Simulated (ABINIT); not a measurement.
**Gap slopes of WS2 (Tungstenite) from G0W0 (hydrostatic strain)**

Does LDA give the same change of gap under hydrostatic strain as G0W0? The case is WS2 (Tungstenite).

Calculated with ABINIT 10.8.3; LDA and many-body steps on it, plane waves.

**1. Set-up**

It takes space group R3m (No. 160, trigonal). The conventional cell has a = 3.158 Å, b = 3.158 Å, c = 18.490 Å, α = 90.00°, β = 90.00°, γ = 120.00°. W has 6 S at 2.39 Å nearest. Nearest to S lie 3 W at 2.39 Å. Nearest to S lie 3 W at 2.39 Å. Farther neighbours and most contacts between anions are not listed.

Geometry: measured (diffraction), ions relaxed with LDA. The runs that relaxed it are not among those shown. Spin-orbit coupling is left out unless a step names it.

**2. Ground state**

This step: ABINIT 10.8.3; DFT, LDA, plane waves, norm-conserving pseudopotentials.

The ground-state density comes first.

Input file run.abi:

```
acell 3*1.0 Angstrom
rprim 
  1.579000000014 0.911636075086 6.163333333296
  -1.579000000014 0.911636075086 6.163333333296
  -0.000000000000 -1.823272150090 6.163333333308
ntypat 2
znucl 74 16
natom 3
typat 1 2 2
xred 
  0.000668781505 0.000668781505 0.000668781505
  0.250102238364 0.250102238364 0.250102238364
  0.417928980131 0.417928980131 0.417928980131
pp_dirpath "pseudos"
pseudos "W.upf, S.upf"
ecut 29
ngkpt 8 8 8
nshiftk 1
shiftk 0 0 0
kptopt 1
chksymbreak 0
nband 18
occopt 1
tolvrs 1e-10
nstep 60
prtwf 0
optforces 0
optstress 0
indata_prefix "in"
outdata_prefix "out"
tmpdata_prefix "tmp"
```

Run with:

```
> OMP_NUM_THREADS=1 mpirun -n 8 abinit run.abi > log
```

Numbers of over 12 decimals in the logs are rounded to 6 here.

The program printed:

```text
.Version 10.8.3 of ABINIT. v10.8.2 released Aug 2026.

 Symmetries : space group R3 m (#160); Bravais hR (rhombohedral)
================================================================================
 Values of the parameters that define the memory need of the present run
     intxc =       0    ionmov =       0      iscf =       7    lmnmax =       8
     lnmax =       8     mgfft =      60  mpssoang =       4    mqgrid =    3001
     natom =       3  nloc_mem =       1    nspden =       1   nspinor =       1
[...]
psp_core            :  2.06776639684900E+00
local_psp           : -8.78516848631731E+01
non_local_psp       :  1.57751737882139E+01
total_energy        : -9.81426150146565E+01
total_energy_eV     : -2.67059660435443E+03
band_energy         : -9.19910544892931E+00

== END DATASET(S) ==============================================================
================================================================================

 -outvars: echo values of variables after computation  --------
           etotal     -9.8142615015E+01
            nband          18
             nkpt          65
          spgroup         160
 [... the other variables as echoed above ...]

 Calculation completed.
```

It took 90 s on 8 MPI ranks of Arm Neoverse N1, shared host; peak memory 0.89 GiB; 12 min of CPU time.

This step gave:

| Item | Value |
| --- | --- |
| total energy | -2670.5966 eV |
| gap | 1.107 eV |
| k of the valence top | 0.5, 0.5, 0.5 |
| k of the conduction bottom | -0.25, 0.125, 0 |
| least direct gap | 2.252 eV |

The gap is indirect, with the least direct gap 1.14 eV higher.

**3. Empty states on the mesh, 4×4×4 mesh, 59 bands**

The sums over transitions need many empty states on a uniform mesh; this step solves for them.

run.abi, as its differences from that of step 2:

```diff
@@ -16,3 +16,3 @@
 ecut 29
-ngkpt 8 8 8
+ngkpt 4 4 4
 nshiftk 1
@@ -21,9 +21,10 @@
 chksymbreak 0
-nband 18
-occopt 1
-tolvrs 1e-10
+iscf -2
+irdden 1
+istwfk *1
+nband 59
+nbdbuf 4
+tolwfr 1e-09
 nstep 60
-prtwf 0
-optforces 0
-optstress 0
+prtvol 0
 indata_prefix "in"
```

The program printed:

```text
.Version 10.8.3 of ABINIT. v10.8.2 released Aug 2026.

 Symmetries : space group R3 m (#160); Bravais hR (rhombohedral)
[... echo of the input left out ...]
== DATASET  1 ==================================================================
-   mpi_nproc: 8, omp_nthreads: 1 (-1 if OMP is not activated)
-    --> not optimal distribution: autoparal keyword recommended in input file <--

--- !DatasetInfo
iteration_state: {dtset: 1, }
dimensions: {natom: 3, nkpt: 13, mband: 59, nsppol: 1, nspinor: 1, nspden: 1, mpw: 2699, }
cutoff_energies: {ecut:  29.0, pawecutdg:  -1.0, }
[...]
1.36271    1.40666    1.46836    1.46836    1.51661    1.54836    1.56355    1.56355
   1.64772    1.64772    1.68660    1.72046    1.72046    1.73306    1.80290    1.80290
   1.85069    1.89560    1.92888
 prteigrs : prtvol=0 or 1, do not print more k-points.

== END DATASET(S) ==============================================================
================================================================================

 -outvars: echo values of variables after computation  --------
            nband          59
             nkpt          13
          spgroup         160
 [... the other variables as echoed above ...]

 Calculation completed.
```

It took 29 s on 8 MPI ranks; peak memory 0.63 GiB.

This step gave:

```yaml
gap: 1.305 eV
k_of_the_valence_top: 0.5, 0.5, 0.5
k_of_the_conduction_bottom: 0.25, 0, 0
least_direct_gap: 2.252 eV
k_points_computed: 13
lowest_point_of_the_top_converged_band_above_the_valence_top: 37.93 eV
```

On this mesh the gap is 1.305 eV. The earlier step found 1.107 eV, so this mesh misses an edge.

**4. Screening, 4×4×4 mesh, 55 bands, screening to 106.1 eV**

The RPA dielectric matrix is built and inverted for each q.

This step: RPA screening on LDA, plane waves, norm-conserving pseudopotentials.

run.abi, as its differences from that of step 3:

```diff
@@ -21,10 +21,11 @@
 chksymbreak 0
-iscf -2
-irdden 1
 istwfk *1
-nband 59
-nbdbuf 4
-tolwfr 1e-09
-nstep 60
-prtvol 0
+occopt 1
+irdwfk 1
+optdriver 3
+nband 55
+ecuteps 3.9
+inclvkb 2
+awtr 1
+symchi 1
 indata_prefix "in"
```

The program printed:

```text
.Version 10.8.3 of ABINIT. v10.8.2 released Aug 2026.

 Symmetries : space group R3 m (#160); Bravais hR (rhombohedral)
[... echo of the input left out ...]
== DATASET  1 ==================================================================
-   mpi_nproc: 8, omp_nthreads: 1 (-1 if OMP is not activated)

--- !DatasetInfo
iteration_state: {dtset: 1, }
dimensions: {natom: 3, nkpt: 13, mband: 55, nsppol: 1, nspinor: 1, nspden: 1, mpw: 2699, }
cutoff_energies: {ecut:  29.0, pawecutdg:  -1.0, }
[...]
--------------------------------------------------------------------------------
[... chi0 elements left out ...]
 For q-point:  0.000010 0.000020 0.000030
  dielectric constant =  10.2605
  dielectric constant without local fields =  11.8331

  Average fulfillment of the sum rule on Im[epsilon] for q-point    1 :     63.24  [%]
[... wings left out ...]
  q-point number  2        q = ( 0.250000, 0.000000, 0.000000) [r.l.u.]
--------------------------------------------------------------------------------
[... chi0 elements left out ...]
  Average fulfillment of the sum rule on Im[epsilon] for q-point    2 :     73.92  [%]

 [... 11 further q-points ...]
```

Run time: 1.8 min. Hardware: 8 MPI ranks; peak memory 2.7 GiB.

This step gave:

```yaml
eps_infinity_with_local_fields_on_this_mesh_along_the_program_s_q_direction: 10.26
the_same_without_local_fields: 11.83
plasma_frequency: 25.95 eV
plane_waves_in_the_screening_matrix: 137
```

Local fields lower ε∞ by 13 %.

**5. G0W0, strain +0 %**

The self-energy is evaluated for the states that the input lists, and the levels follow from it, in one-shot runs by the linearised quasiparticle equation.

This step: G0W0 on LDA, plane waves, norm-conserving pseudopotentials.

run.abi, as its differences from that of step 4:

```diff
@@ -24,8 +24,19 @@
 irdwfk 1
-optdriver 3
+optdriver 4
 nband 55
+gwcalctyp 0
+ecutsigx 29
+symsigma 1
+nkptgw 3
+kptgw 
+  0.5000000000 0.5000000000 0.5000000000
+  0.2500000000 0.0000000000 0.0000000000
+  0.0000000000 0.0000000000 0.0000000000
+bdgw 
+  11 15
+  12 15
+  12 15
 ecuteps 3.9
-inclvkb 2
-awtr 1
-symchi 1
+irdscr 1
+ppmodel 1
 indata_prefix "in"
```

The program printed:

```text
.Version 10.8.3 of ABINIT. v10.8.2 released Aug 2026.

 Symmetries : space group R3 m (#160); Bravais hR (rhombohedral)
[... echo of the input left out ...]
== DATASET  1 ==================================================================
-   mpi_nproc: 8, omp_nthreads: 1 (-1 if OMP is not activated)

--- !DatasetInfo
iteration_state: {dtset: 1, }
dimensions: {natom: 3, nkpt: 13, mband: 55, nsppol: 1, nspinor: 1, nspden: 1, mpw: 2699, }
cutoff_energies: {ecut:  29.0, pawecutdg:  -1.0, }
electrons: {nelect:   2.60000000E+01, charge:   0.00000000E+00, occopt:   1.00000000E+00, tsmear:   1.00000000E-02, }

 SIGMA: Calculation of the GW corrections

 Based on a program developped by R.W. Godby, V. Olevano, G. Onida, and L. Reining.
 Incorporated in ABINIT by V. Olevano, G.-M. Rignanese, and M. Torrent.
.Using double precision arithmetic ; gwpc =  8

[... cell and pseudopotentials left out ...]
--------------------------------------------------------------------------------

 ==== K-mesh for the wavefunctions ====
 Number of points in the irreducible wedge :    13
[... list of points left out ...]
 Together with  6 symmetry operations and time-reversal symmetry
 yields    64 points in the full Brillouin Zone.

 ==== Q-mesh for screening function ====
 Number of points in the irreducible wedge :    13
[... list of points left out ...]
 Together with  6 symmetry operations and time-reversal symmetry
 yields    64 points in the full Brillouin Zone.

 vcoul_init : cutoff-mode = AUXILIARY_FUNCTION
 q-points for optical limit:   1
     1)      0.000010    0.000020    0.000030
 setmesh: FFT mesh size selected  =    60x   60x   60
          total number of points  =       216000

 Number of electrons calculated from density =   26.0000; Expected =   26.0000
 average of density, n =  0.072378
 r_s =    1.4886
 omega_plasma =   25.9513 [eV]

 === KS Band Gaps ===
  >>>> For spin  1
   Minimum direct gap =   2.2518 [eV], located at k-point      :   0.5000  0.5000  0.5000
   Fundamental gap    =   1.3052 [eV], Top of valence bands at :   0.5000  0.5000  0.5000
                                       Bottom of conduction at :   0.2500  0.0000  0.0000
 SIGMA fundamental parameters:
 PLASMON POLE MODEL  1
 number of plane-waves for SigmaX                 2699
 number of plane-waves for SigmaC and W            137
 number of plane-waves for wavefunctions          2699
 number of bands                                    55
 number of independent spin polarizations            1
 number of spinorial components                      1
 number of k-points in IBZ                          13
 number of q-points in IBZ                          13
 number of symmetry operations                       6
 number of k-points in BZ                           64
 number of q-points in BZ                           64
 number of frequencies for dSigma/dE                 9
 frequency step for dSigma/dE [eV]                0.25
 number of omega for Sigma on real axis              0
 max omega for Sigma on real axis  [eV]           0.00
 zcut for avoiding poles [eV]                     0.10

 EPSILON^-1 parameters (SCR file):
 dimension of the eps^-1 matrix on file            137
 dimension of the eps^-1 matrix used               137
 number of plane-waves for wavefunctions          2699
 number of bands                                    55
 number of q-points in IBZ                          13
 number of frequencies                               2
 number of real frequencies                          1
 number of imag frequencies                          1

 matrix elements of self-energy operator (all in [eV])

 Perturbative Calculation

--- !SelfEnergy_ee
iteration_state: {dtset: 1, }
kpoint     : [   0.500,    0.500,    0.500, ]
spin       : 1
KS_gap     :    2.252
QP_gap     :    2.846
Delta_QP_KS:    0.594
data: !SigmaeeData |
     Band     E0 <VxcDFT>   SigX SigC(E0)      Z dSigC/dE  Sig(E)    E-E0       E
       11   6.982 -15.537 -17.675   2.300   0.788  -0.270 -15.409   0.128   7.110
       12   6.982 -15.537 -17.675   2.300   0.788  -0.270 -15.409   0.128   7.110
       13   9.351 -15.618 -16.373   1.166   0.790  -0.266 -15.294   0.325   9.676
[...]
--- !SelfEnergy_ee
iteration_state: {dtset: 1, }
kpoint     : [   0.250,    0.000,    0.000, ]
spin       : 1
KS_gap     :    2.978
QP_gap     :    3.651
Delta_QP_KS:    0.673
data: !SigmaeeData |
     Band     E0 <VxcDFT>   SigX SigC(E0)      Z dSigC/dE  Sig(E)    E-E0       E
[...]
--- !SelfEnergy_ee
iteration_state: {dtset: 1, }
kpoint     : [   0.000,    0.000,    0.000, ]
spin       : 1
KS_gap     :    3.440
QP_gap     :    4.102
Delta_QP_KS:    0.661
data: !SigmaeeData |
     Band     E0 <VxcDFT>   SigX SigC(E0)      Z dSigC/dE  Sig(E)    E-E0       E
[...]
14  11.513 -15.077 -10.404  -3.497   0.793  -0.262 -14.145   0.932  12.445
       15  11.513 -15.077 -10.404  -3.497   0.793  -0.262 -14.145   0.932  12.445

== END DATASET(S) ==============================================================
================================================================================

 -outvars: echo values of variables after computation  --------
           etotal      0.0000000000E+00
            nband          55
             nkpt          13
          spgroup         160
 [... the other variables as echoed above ...]

 Calculation completed.
```

Elapsed: 16 s, on 8 MPI ranks; peak memory 2.1 GiB; 2.1 min of CPU time.

This step gave:

* G0W0 gap on the points computed: 1.863 eV
* starting gap on the mesh: 1.305 eV
* k of the valence top: 0.5, 0.5, 0.5
* k of the conduction bottom: 0.25, 0, 0
* Z at the valence top: 0.79
* Z at the conduction bottom: 0.798
* least direct G0W0 gap on the computed points: 2.845 eV

The gap on the mesh goes from 1.31 eV to 1.86 eV, a correction of +0.56 eV. The start differs from the 1.11 eV found before because the two sample other k points.

**6. G0W0, strain -1 %**

The cell differs from the one that the last finished run ended in (a 6.427 → 6.363 Å, b 6.427 → 6.363 Å, c 6.427 → 6.363 Å).

Input file run.abi:

```
acell 3*1.0 Angstrom
rprim 
  1.563210000014 0.902519714335 6.101699999963
  -1.563210000014 0.902519714335 6.101699999963
  -0.000000000000 -1.805039428589 6.101699999975
ntypat 2
znucl 74 16
natom 3
typat 1 2 2
xred 
  0.000659581888 0.000659581888 0.000659581888
  0.248679824267 0.248679824267 0.248679824267
  0.419360593845 0.419360593845 0.419360593845
pp_dirpath "pseudos"
pseudos "W.upf, S.upf"
ecut 29
ngkpt 4 4 4
nshiftk 1
shiftk 0 0 0
kptopt 1
chksymbreak 0
istwfk *1
occopt 1
irdwfk 1
optdriver 4
nband 54
gwcalctyp 0
ecutsigx 29
symsigma 1
nkptgw 3
kptgw 
  0.5000000000 0.5000000000 0.5000000000
  0.2500000000 0.0000000000 0.0000000000
  0.0000000000 0.0000000000 0.0000000000
bdgw 
  11 15
  12 15
  12 15
ecuteps 3.9
irdscr 1
ppmodel 1
indata_prefix "in"
outdata_prefix "out"
tmpdata_prefix "tmp"
```

The program printed:

```text
.Version 10.8.3 of ABINIT. v10.8.2 released Aug 2026.

 Symmetries : space group R3 m (#160); Bravais hR (rhombohedral)
[... echo of the input left out ...]
== DATASET  1 ==================================================================
-   mpi_nproc: 8, omp_nthreads: 1 (-1 if OMP is not activated)

--- !DatasetInfo
iteration_state: {dtset: 1, }
dimensions: {natom: 3, nkpt: 13, mband: 54, nsppol: 1, nspinor: 1, nspden: 1, mpw: 2618, }
cutoff_energies: {ecut:  29.0, pawecutdg:  -1.0, }
[...]
Band     E0 <VxcDFT>   SigX SigC(E0)      Z dSigC/dE  Sig(E)    E-E0       E
[...]
14  12.019 -15.107 -10.430  -3.516   0.793  -0.260 -14.186   0.921  12.940
       15  12.019 -15.107 -10.430  -3.516   0.793  -0.260 -14.186   0.921  12.940

== END DATASET(S) ==============================================================
================================================================================

 -outvars: echo values of variables after computation  --------
           etotal      0.0000000000E+00
            nband          54
             nkpt          13
          spgroup         160
 [... the other variables as echoed above ...]

 Calculation completed.
```

Run time: 16 s. Hardware: 8 MPI ranks; peak memory 2.1 GiB; 2.1 min of CPU time.

Numbers from this step:

```
G0W0 gap on the points computed              : 1.827 eV
starting gap on the mesh                     : 1.284 eV
k of the valence top                         : 0.5, 0.5, 0.5
k of the conduction bottom                   : 0.25, 0, 0
least direct G0W0 gap on the computed points : 2.901 eV
```

The gap on the mesh goes from 1.28 eV to 1.83 eV, a correction of +0.54 eV.

Ground state, empty states and screening of this cell were made anew, as for the first cell; those steps are not shown. Geometry: measured (diffraction), hydrostatic strain, ions relaxed with LDA.

**7. G0W0, strain +1 %**

The cell differs from the one that the last finished run ended in (a 6.363 → 6.492 Å, b 6.363 → 6.492 Å, c 6.363 → 6.492 Å).

Input file run.abi:

```
acell 3*1.0 Angstrom
rprim 
  1.594790000014 0.920752435837 6.224966666629
  -1.594790000014 0.920752435837 6.224966666629
  0.000000000000 -1.841504871590 6.224966666641
ntypat 2
znucl 74 16
natom 3
typat 1 2 2
xred 
  0.000669263448 0.000669263448 0.000669263448
  0.251500696643 0.251500696643 0.251500696643
  0.416530039910 0.416530039910 0.416530039910
pp_dirpath "pseudos"
pseudos "W.upf, S.upf"
ecut 29
ngkpt 4 4 4
nshiftk 1
shiftk 0 0 0
kptopt 1
chksymbreak 0
istwfk *1
occopt 1
irdwfk 1
optdriver 4
nband 57
gwcalctyp 0
ecutsigx 29
symsigma 1
nkptgw 3
kptgw 
  0.5000000000 0.5000000000 0.5000000000
  0.2500000000 0.0000000000 0.0000000000
  0.0000000000 0.0000000000 0.0000000000
bdgw 
  11 15
  12 15
  12 15
ecuteps 3.9
irdscr 1
ppmodel 1
indata_prefix "in"
outdata_prefix "out"
tmpdata_prefix "tmp"
```

The program printed:

```text
.Version 10.8.3 of ABINIT. v10.8.2 released Aug 2026.

 Symmetries : space group R3 m (#160); Bravais hR (rhombohedral)
[... echo of the input left out ...]
== DATASET  1 ==================================================================
-   mpi_nproc: 8, omp_nthreads: 1 (-1 if OMP is not activated)

--- !DatasetInfo
iteration_state: {dtset: 1, }
dimensions: {natom: 3, nkpt: 13, mband: 57, nsppol: 1, nspinor: 1, nspden: 1, mpw: 2801, }
cutoff_energies: {ecut:  29.0, pawecutdg:  -1.0, }
[...]
Band     E0 <VxcDFT>   SigX SigC(E0)      Z dSigC/dE  Sig(E)    E-E0       E
[...]
14  11.025 -15.047 -10.380  -3.499   0.792  -0.263 -14.122   0.925  11.950
       15  11.025 -15.047 -10.380  -3.499   0.792  -0.263 -14.122   0.925  11.950

== END DATASET(S) ==============================================================
================================================================================

 -outvars: echo values of variables after computation  --------
           etotal      0.0000000000E+00
            nband          57
             nkpt          13
          spgroup         160
 [... the other variables as echoed above ...]

 Calculation completed.
```

Elapsed: 25 s, on 8 MPI ranks; peak memory 2.2 GiB.

This step gave:

```
G0W0 gap on the points computed              : 1.894 eV
starting gap on the mesh                     : 1.324 eV
k of the valence top                         : 0.5, 0.5, 0.5
k of the conduction bottom                   : 0.25, 0, 0
least direct G0W0 gap on the computed points : 2.756 eV
```

The gap on the mesh goes from 1.32 eV to 1.89 eV, a correction of +0.57 eV.

Again on this cell's own states.

(Part 1 of 2 ends here.)

[Paths, hosts, dates, memory and timing lines, banners, echoed tables and standing remarks are left out of the program output.]

[Logs are printed without paths, hosts, clocks, repeated set-up lines and the standing remarks that a program may print on its own settings, such as how far it seeks lower states.]

[Runs of the session that timed out or met a known fault of the program may be left out.]

[Hosts, paths, dates, database ids (printed as entryN), source tags and the programs' standing remarks are cut or masked in the printed files.]

[G0W0 gaps are taken among the corrected bands and points alone; a level outside them can change the order at an edge.]

[Where the unnamed code stands beside ABINIT at settings called matched, ABINIT's density can come from a denser mesh and the files from another edition; pairs whose starting gaps differed by over 0.03 eV were left out, so agreement reads better than it is.]
